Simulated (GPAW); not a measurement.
# 2H-TaS2 monolayer: work function by functional and basis

How far do functional and basis move the work function of 2H-TaS2 monolayer?

Program: GPAW 26.7.0. Level of theory: GPAW, PAW setups; layer in a repeated cell with vacuum, relaxation of atoms and in-plane cell, in the first sound run; inputs show where later runs differ. Results are calculated unless marked as measured.

## Step 1: Set-up

The cell holds 3 atoms: 2 S and 1 Ta. Cell: a = 3.340 Å, b = 3.340 Å, c = 17.488 Å, α = 90.0°, β = 90.0°, γ = 120.0°. Vacuum lies along c.

## Step 2: Relaxation

The atoms are relaxed first, since the surface dipole, and with it the work function, follows the positions of the outer layers.

run.py

```python
import json
import numpy as np
from ase import Atoms
from ase.filters import FrechetCellFilter
from ase.optimize import BFGS
from gpaw import GPAW, PW

slab = Atoms(
    ['S', 'Ta', 'S'],
    positions=[
        [-0.00000, 1.92835, 7.00000],
        [0.00000, 0.00000, 8.74398],
        [-0.00000, 1.92835, 10.48796]],
    cell=[[3.34, 0.0, 0.0], [-1.67, 2.89252, 0.0], [0.0, 0.0, 17.488]],
    pbc=[True, True, True])

slab.calc = GPAW(mode=PW(600), xc='PBE', kpts={'size': (9, 9, 1), 'gamma': True},
                 occupations={'name': 'fermi-dirac', 'width': 0.05}, nbands='160%',
                 convergence={'density': 1e-05}, maxiter=200,
                 symmetry={'tolerance': 1e-3}, txt='slab.txt')
result = {}
# The in-plane cell is free; stress needs a cell that repeats along all three vectors
path = []
opt = BFGS(FrechetCellFilter(slab, mask=[1, 1, 0, 0, 0, 1]), maxstep=0.2)
opt.attach(lambda: path.append((slab.get_potential_energy(), slab.positions.tolist(), slab.get_forces().tolist())))
result['relaxed'] = bool(opt.run(fmax=0.02, steps=45))
result['path'] = path
result['cell'] = slab.cell.tolist()
print('in-plane lattice', slab.cell.cellpar().round(4)[[0, 1, 5]])
energy = slab.get_potential_energy()
fermi = slab.calc.get_fermi_level()
v = slab.calc.get_electrostatic_potential().mean((0, 1)) - fermi
n = slab.calc.get_pseudo_density().mean((0, 1))
L = slab.cell[2, 2]
z = np.arange(len(v)) * L / len(v)
low, high = slab.positions[:, 2].min(), slab.positions[:, 2].max()
below, above = np.interp([low - 4.8, high + 4.8], z, v)
slopes = [np.interp(x, z, np.gradient(v, z)) for x in (low - 4.8, high + 4.8)]
eps = np.array([[slab.calc.get_eigenvalues(k, s) for k in range(len(slab.calc.get_ibz_k_points()))]
                for s in range(slab.calc.get_number_of_spins())]) - fermi
top, bottom = eps[eps < 0].max(), eps[eps > 0].min()
dipole = slab.get_dipole_moment()[2]
print(f'energy {energy:.4f} eV, Fermi level {fermi:.4f} eV, dipole {dipole:.5f} e A')
print(f'potential 4.8 A off the faces, from the Fermi level: lower {below:.4f} eV, upper {above:.4f} eV')
print(f'slope of the potential there: lower {slopes[0]:.5f}, upper {slopes[1]:.5f} eV/A')
print(f'nearest levels on the mesh: {top:.4f} and {bottom:.4f} eV')
print('magnetic moment', round(slab.get_magnetic_moment(), 3))
result.update(energy=energy, fermi=fermi, dipole=dipole, below=below, above=above, slopes=slopes, edges=[top, bottom],
              z=z.tolist(), v=v.tolist(), n=n.tolist(), positions=slab.positions.tolist(),
              forces=slab.get_forces(apply_constraint=False).tolist(), moments=slab.get_magnetic_moments().tolist())
json.dump(result, open('result.json', 'w'))
```

The run is started by

```
OMP_NUM_THREADS=1 OPENBLAS_NUM_THREADS=1 python run.py
```

Output:

```text
Step          Energy          fmax
BFGS:    0      -20.759034        2.537521
BFGS:    1      -20.940559        2.079263
BFGS:    2      -21.201850        0.775497
BFGS:    3      -21.232202        0.323049
BFGS:    4      -21.237102        0.304296
BFGS:    5      -21.249085        0.088840
BFGS:    6      -21.249774        0.023177
BFGS:    7      -21.249837        0.001660
in-plane lattice [  3.3425   3.3425 120.    ]
energy -21.2399 eV, Fermi level -1.4933 eV, dipole -0.00041 e A
potential 4.8 A off the faces, from the Fermi level: lower 5.9458 eV, upper 5.9478 eV
slope of the potential there: lower -0.00047, upper -0.00039 eV/A
nearest levels on the mesh: -0.0495 and 0.0146 eV
magnetic moment 0.0
```

It took 1.7 min on 1 thread of INTEL XEON PLATINUM 8581C at 2.10GHz (Emerald Rapids), shared host; peak memory 0.29 GiB.

Numbers from this step:

- dipole along the normal: -4.05e-4 e·Å
- levels nearest the Fermi level on the mesh: -0.04947, 0.01462 eV from the Fermi level

Electrostatic potential energy of an electron (without an applied field's), less the Fermi level, planar mean against z:

```csv
z (Å),"electrostatic potential energy of an electron (without an applied field's), less the Fermi level, planar mean (eV)"
0.0,5.95
0.5,5.95
1.0,5.95
1.5,5.95
2.0,5.95
2.5,5.95
3.0,5.95
3.5,5.94
4.0,5.94
4.5,5.94
5.0,5.90
5.5,5.72
6.0,4.83
6.5,0.583
7.0,-13.1
7.5,-10.4
8.0,-6.52
8.5,-17.5
9.0,-17.3
9.5,-6.38
10.0,-10.7
10.5,-12.7
11.0,0.789
11.5,4.88
12.0,5.73
12.5,5.90
13.0,5.94
13.5,5.95
14.0,5.95
14.5,5.95
15.0,5.95
15.5,5.95
16.0,5.95
16.5,5.95
17.0,5.95
```

The pseudo valence density, planar mean by z:

z (Å), pseudo valence density, planar mean (e/Å³) and a bar from the least value:
```
     0.00       0.00 
     0.52       0.00 
     0.87       0.00 
     1.40       0.00 
     1.92       0.00 
     2.27       0.00 
     2.80       0.00 
     3.32       0.00 
     3.67       0.00 
     4.20       0.00 
     4.72       0.00 
     5.07       0.00 
     5.60       0.02 
     6.12       0.09 ###
     6.47       0.23 ######
     7.00       0.37 ##########
     7.52       0.47 #############
     7.87       0.45 #############
     8.39       0.81 #######################
     8.92       1.08 ##############################
     9.44       0.48 #############
     9.79       0.47 #############
    10.32       0.37 ##########
    10.84       0.31 #########
    11.19       0.15 ####
    11.72       0.03 #
    12.24       0.01 
    12.59       0.00 
    13.12       0.00 
    13.64       0.00 
    13.99       0.00 
    14.52       0.00 
    15.04       0.00 
    15.39       0.00 
    15.91       0.00 
    16.44       0.00 
    16.79       0.00 
    17.31       0.00
```

The relaxation lowered the energy of the cell by 0.494 eV (energies extrapolated to zero smearing; the optimiser's log prints free energies). The largest force left on a free atom is 0.0017 eV/Å.

## Step 3: Plane waves, PBE

With the geometry fixed, the planar mean of the potential gives the vacuum level on each side.

This step: GPAW, PAW setups; slab in vacuum (GPAW 26.7.0).

The cell differs from the one that the last finished run ended in (c 17.488 → 17.128 Å).

Edit run.py of step 2 so:

```diff
@@ -3,4 +3,2 @@
 from ase import Atoms
-from ase.filters import FrechetCellFilter
-from ase.optimize import BFGS
 from gpaw import GPAW, PW
@@ -10,21 +8,14 @@
     positions=[
-        [-0.00000, 1.92835, 7.00000],
-        [0.00000, 0.00000, 8.74398],
-        [-0.00000, 1.92835, 10.48796]],
-    cell=[[3.34, 0.0, 0.0], [-1.67, 2.89252, 0.0], [0.0, 0.0, 17.488]],
-    pbc=[True, True, True])
+        [-0.00000, 1.92981, 7.00000],
+        [0.00000, 0.00000, 8.56420],
+        [-0.00000, 1.92981, 10.12840]],
+    cell=[[3.34252, 0.0, 0.0], [-1.67126, 2.89471, 0.0], [0.0, 0.0, 17.1284]],
+    pbc=[True, True, False])
 
-slab.calc = GPAW(mode=PW(600), xc='PBE', kpts={'size': (9, 9, 1), 'gamma': True},
+slab.calc = GPAW(mode=PW(400), xc='PBE', kpts={'size': (9, 9, 1), 'gamma': True},
                  occupations={'name': 'fermi-dirac', 'width': 0.05}, nbands='160%',
                  convergence={'density': 1e-05}, maxiter=200,
+                 poissonsolver={'dipolelayer': 'xy'},
                  symmetry={'tolerance': 1e-3}, txt='slab.txt')
 result = {}
-# The in-plane cell is free; stress needs a cell that repeats along all three vectors
-path = []
-opt = BFGS(FrechetCellFilter(slab, mask=[1, 1, 0, 0, 0, 1]), maxstep=0.2)
-opt.attach(lambda: path.append((slab.get_potential_energy(), slab.positions.tolist(), slab.get_forces().tolist())))
-result['relaxed'] = bool(opt.run(fmax=0.02, steps=45))
-result['path'] = path
-result['cell'] = slab.cell.tolist()
-print('in-plane lattice', slab.cell.cellpar().round(4)[[0, 1, 5]])
 energy = slab.get_potential_energy()
```

Output:

```text
energy -21.2091 eV, Fermi level -1.4008 eV, dipole -0.00001 e A
potential 4.8 A off the faces, from the Fermi level: lower 5.9483 eV, upper 5.9483 eV
slope of the potential there: lower -0.00005, upper 0.00005 eV/A
nearest levels on the mesh: -0.0496 and 0.0146 eV
magnetic moment 0.0
```

It took 9.2 s on 1 thread; peak memory 0.17 GiB.

This step gave:

* dipole along the normal: -1.06e-5 e·Å
* levels nearest the Fermi level on the mesh: -0.04957, 0.01465 eV from the Fermi level
* upper work function: 5.948 eV
* lower work function: 5.948 eV

The electrostatic potential energy of an electron (without an applied field's), less the Fermi level, planar mean by z:

```csv
z (Å),"electrostatic potential energy of an electron (without an applied field's), less the Fermi level, planar mean (eV)"
0.0,5.95
0.5,5.95
1.0,5.95
1.5,5.95
2.0,5.95
2.5,5.95
3.0,5.95
3.5,5.95
4.0,5.94
4.5,5.93
5.0,5.87
5.5,5.55
6.0,3.98
6.5,-3.11
7.0,-16.2
7.5,-6.75
8.0,-9.58
8.5,-20.2
9.0,-12.7
9.5,-5.73
10.0,-15.1
10.5,-6.76
11.0,2.97
11.5,5.34
12.0,5.83
12.5,5.92
13.0,5.94
13.5,5.95
14.0,5.95
14.5,5.95
15.0,5.95
15.5,5.95
16.0,5.95
16.5,5.95
17.0,5.95
```

The pseudo valence density, planar mean by z:

```csv
z (Å),"pseudo valence density, planar mean (e/Å³)"
0.00,0
0.64,0
1.07,0
1.71,0
2.36,1.3e-6
3.00,8.2e-6
3.43,3.1e-5
4.07,2.3e-4
4.71,0.00177
5.35,0.0140
5.78,0.0552
6.42,0.293
7.07,0.386
7.49,0.468
8.14,0.696
8.78,1.02
9.42,0.452
9.85,0.464
10.49,0.375
11.13,0.106
11.56,0.0280
12.20,0.00352
12.85,4.6e-4
13.49,6.1e-5
13.92,1.7e-5
14.56,2.2e-6
15.20,0
15.84,0
16.27,0
16.91,0
```

The potential is flat to 5.4e-5 eV/Å where it is read, so the vacuum is wide enough.

## Step 4: Self-consistent run: xc = "LDA"

The same geometry under LDA, to see how far the functional moves the levels against the vacuum.

Edit run.py of step 3 so:

```diff
@@ -14,3 +14,3 @@
 
-slab.calc = GPAW(mode=PW(400), xc='PBE', kpts={'size': (9, 9, 1), 'gamma': True},
+slab.calc = GPAW(mode=PW(400), xc='LDA', kpts={'size': (9, 9, 1), 'gamma': True},
                  occupations={'name': 'fermi-dirac', 'width': 0.05}, nbands='160%',
```

Output:

```text
energy -23.4458 eV, Fermi level -1.6629 eV, dipole -0.00001 e A
potential 4.8 A off the faces, from the Fermi level: lower 6.1984 eV, upper 6.1984 eV
slope of the potential there: lower -0.00005, upper 0.00005 eV/A
nearest levels on the mesh: -0.0558 and 0.0284 eV
magnetic moment 0.0
```

Elapsed: 9.6 s, on 1 thread; peak memory 0.17 GiB.

Numbers from this step:

```yaml
levels_nearest_the_fermi_level_on_the_mesh: -0.05584, 0.02843 eV from the Fermi level
upper_work_function: 6.198 eV
lower_work_function: 6.198 eV
```

Electrostatic potential energy of an electron (without an applied field's), less the Fermi level, planar mean against z:

z (Å), electrostatic potential energy of an electron (without an applied field's), less the Fermi level, planar mean (eV) and a bar from the least value:
```
        0        6.2 ##############################
        1        6.2 ##############################
        2        6.2 ##############################
        3        6.2 ##############################
        4        6.2 ##############################
        5        6.1 ##############################
        6        4.2 ###########################
        7      -15.9 
        8       -9.2 #########
        9      -12.3 #####
       10      -14.8 ##
       11        3.2 ##########################
       12        6.1 ##############################
       13        6.2 ##############################
       14        6.2 ##############################
       15        6.2 ##############################
       16        6.2 ##############################
       17        6.2 ##############################
```

Pseudo valence density, planar mean against z:

```csv
z (Å),"pseudo valence density, planar mean (e/Å³)"
0.00,0
0.43,0
0.86,0
1.28,0
1.93,0
2.36,0
2.78,4.2e-6
3.21,1.6e-5
3.64,5.8e-5
4.07,2.3e-4
4.50,9.0e-4
4.92,0.00359
5.57,0.0285
5.99,0.105
6.42,0.292
6.85,0.369
7.28,0.463
7.71,0.452
8.14,0.697
8.78,1.02
9.21,0.501
9.63,0.467
10.06,0.387
10.49,0.373
10.92,0.187
11.35,0.0557
11.99,0.00720
12.42,0.00179
12.85,4.5e-4
13.27,1.2e-4
13.70,2.9e-5
14.13,7.5e-6
14.56,2.0e-6
14.99,0
15.63,0
16.06,0
16.49,0
16.91,0
```

Force by atom:

```csv
atom,x (eV/Å),y (eV/Å),z (eV/Å),size
S1,0.000,0.000,0.674,0.674
Ta2,0.000,0.000,0.000,0.000
S3,0.000,0.000,-0.674,0.674
```

The upper face's work function is 6.198 eV, against 5.948 eV in the first plane-wave PBE run at this geometry.

## Step 5: OptPBE vdW: xc = "optPBE-vdW"

The same geometry under optPBE-vdW, to see how far the functional moves the levels against the vacuum (the van der Waals functionals take revPBE setups).

Edit run.py of step 4 so:

```diff
@@ -14,3 +14,3 @@
 
-slab.calc = GPAW(mode=PW(400), xc='LDA', kpts={'size': (9, 9, 1), 'gamma': True},
+slab.calc = GPAW(mode=PW(400), xc='optPBE-vdW', kpts={'size': (9, 9, 1), 'gamma': True},
                  occupations={'name': 'fermi-dirac', 'width': 0.05}, nbands='160%',
```

Output:

```text
energy -49.0762 eV, Fermi level -1.5456 eV, dipole -0.00001 e A
potential 4.8 A off the faces, from the Fermi level: lower 6.1551 eV, upper 6.1551 eV
slope of the potential there: lower -0.00008, upper 0.00008 eV/A
nearest levels on the mesh: -0.0601 and 0.0178 eV
magnetic moment 0.0
```

Wall time 17 s (1 thread); peak memory 0.28 GiB.

This step gave:

| Quantity | Value |
| --- | --- |
| dipole along the normal | -1.07e-5 e·Å |
| levels nearest the Fermi level on the mesh | -0.06005, 0.01783 eV from the Fermi level |
| upper work function | 6.155 eV |
| lower work function | 6.155 eV |

The upper face's work function is 6.155 eV, against 5.948 eV in the first plane-wave PBE run at this geometry.

## Step 6: Self-consistent run: xc = "RPBE"

The same geometry under RPBE, to see how far the functional moves the levels against the vacuum.

Edit run.py of step 5 so:

```diff
@@ -14,3 +14,3 @@
 
-slab.calc = GPAW(mode=PW(400), xc='optPBE-vdW', kpts={'size': (9, 9, 1), 'gamma': True},
+slab.calc = GPAW(mode=PW(400), xc='RPBE', kpts={'size': (9, 9, 1), 'gamma': True},
                  occupations={'name': 'fermi-dirac', 'width': 0.05}, nbands='160%',
```

Output:

```text
energy -20.1135 eV, Fermi level -1.3039 eV, dipole -0.00001 e A
potential 4.8 A off the faces, from the Fermi level: lower 5.8523 eV, upper 5.8523 eV
slope of the potential there: lower -0.00006, upper 0.00006 eV/A
nearest levels on the mesh: -0.0472 and 0.0105 eV
magnetic moment 0.0
```

Wall time 10 s (1 thread); peak memory 0.17 GiB.

Numbers from this step:

- levels nearest the Fermi level on the mesh: -0.04717, 0.01051 eV from the Fermi level
- upper work function: 5.852 eV
- lower work function: 5.852 eV

The upper face's work function is 5.852 eV, against 5.948 eV in the first plane-wave PBE run at this geometry.

## Step 7: Self-consistent run: xc = "revPBE"

The same geometry under revPBE, to see how far the functional moves the levels against the vacuum.

Edit run.py of step 6 so:

```diff
@@ -14,3 +14,3 @@
 
-slab.calc = GPAW(mode=PW(400), xc='RPBE', kpts={'size': (9, 9, 1), 'gamma': True},
+slab.calc = GPAW(mode=PW(400), xc='revPBE', kpts={'size': (9, 9, 1), 'gamma': True},
                  occupations={'name': 'fermi-dirac', 'width': 0.05}, nbands='160%',
```

Output:

```text
energy -20.2681 eV, Fermi level -1.3125 eV, dipole -0.00001 e A
potential 4.8 A off the faces, from the Fermi level: lower 5.8519 eV, upper 5.8519 eV
slope of the potential there: lower -0.00006, upper 0.00006 eV/A
nearest levels on the mesh: -0.0477 and 0.0118 eV
magnetic moment 0.0
```

It took 9.7 s on 1 thread; peak memory 0.17 GiB.

This step gave:

| Property | Result |
| --- | --- |
| levels nearest the Fermi level on the mesh | -0.04766, 0.01178 eV from the Fermi level |

The upper face's work function is 5.852 eV, against 5.948 eV in the first plane-wave PBE run at this geometry.

## Step 8: Self-consistent run: xc = "vdW-DF2"

The same geometry under vdW-DF2, to see how far the functional moves the levels against the vacuum (the van der Waals functionals take revPBE setups).

Edit run.py of step 7 so:

```diff
@@ -14,3 +14,3 @@
 
-slab.calc = GPAW(mode=PW(400), xc='revPBE', kpts={'size': (9, 9, 1), 'gamma': True},
+slab.calc = GPAW(mode=PW(400), xc='vdW-DF2', kpts={'size': (9, 9, 1), 'gamma': True},
                  occupations={'name': 'fermi-dirac', 'width': 0.05}, nbands='160%',
```

Output:

```text
energy -222.5945 eV, Fermi level -1.5827 eV, dipole -0.00001 e A
potential 4.8 A off the faces, from the Fermi level: lower 6.2583 eV, upper 6.2583 eV
slope of the potential there: lower -0.00008, upper 0.00008 eV/A
nearest levels on the mesh: -0.0765 and 0.0245 eV
magnetic moment 0.0
```

Elapsed: 19 s, on 1 thread; peak memory 0.28 GiB.

This step gave:

```yaml
dipole_along_the_normal: -1.08e-5 e·Å
levels_nearest_the_fermi_level_on_the_mesh: -0.07647, 0.02448 eV from the Fermi level
upper_work_function: 6.258 eV
lower_work_function: 6.258 eV
```

The upper face's work function is 6.258 eV, against 5.948 eV in the first plane-wave PBE run at this geometry.

## Step 9: Real-space grid: mode = "fd"

A real-space grid is a second complete basis, so it checks the plane-wave result.

Edit run.py of step 8 so:

```diff
@@ -3,3 +3,3 @@
 from ase import Atoms
-from gpaw import GPAW, PW
+from gpaw import GPAW
 
@@ -14,3 +14,3 @@
 
-slab.calc = GPAW(mode=PW(400), xc='vdW-DF2', kpts={'size': (9, 9, 1), 'gamma': True},
+slab.calc = GPAW(mode='fd', h=0.18, xc='PBE', kpts={'size': (9, 9, 1), 'gamma': True},
                  occupations={'name': 'fermi-dirac', 'width': 0.05}, nbands='160%',
```

Output:

```text
energy -21.1647 eV, Fermi level -5.9476 eV, dipole -0.00000 e A
potential 4.8 A off the faces, from the Fermi level: lower 5.9475 eV, upper 5.9475 eV
slope of the potential there: lower -0.00005, upper 0.00005 eV/A
nearest levels on the mesh: -0.0496 and 0.0148 eV
magnetic moment 0.0
```

The job ended after 34 s (1 thread; peak memory 0.33 GiB).

Numbers from this step:

* dipole along the normal: -2.17e-6 e·Å
* levels nearest the Fermi level on the mesh: -0.04961, 0.01477 eV from the Fermi level
* upper work function: 5.948 eV
* lower work function: 5.948 eV

(Part 1 of 2 ends here.)

[Logs are printed without paths, hosts, clocks, repeated set-up lines and the standing remarks that a program may print on its own settings, such as how far it seeks lower states.]

[Hosts, paths, dates, database ids (printed as entryN), source tags and the programs' standing remarks are cut or masked in the printed files.]
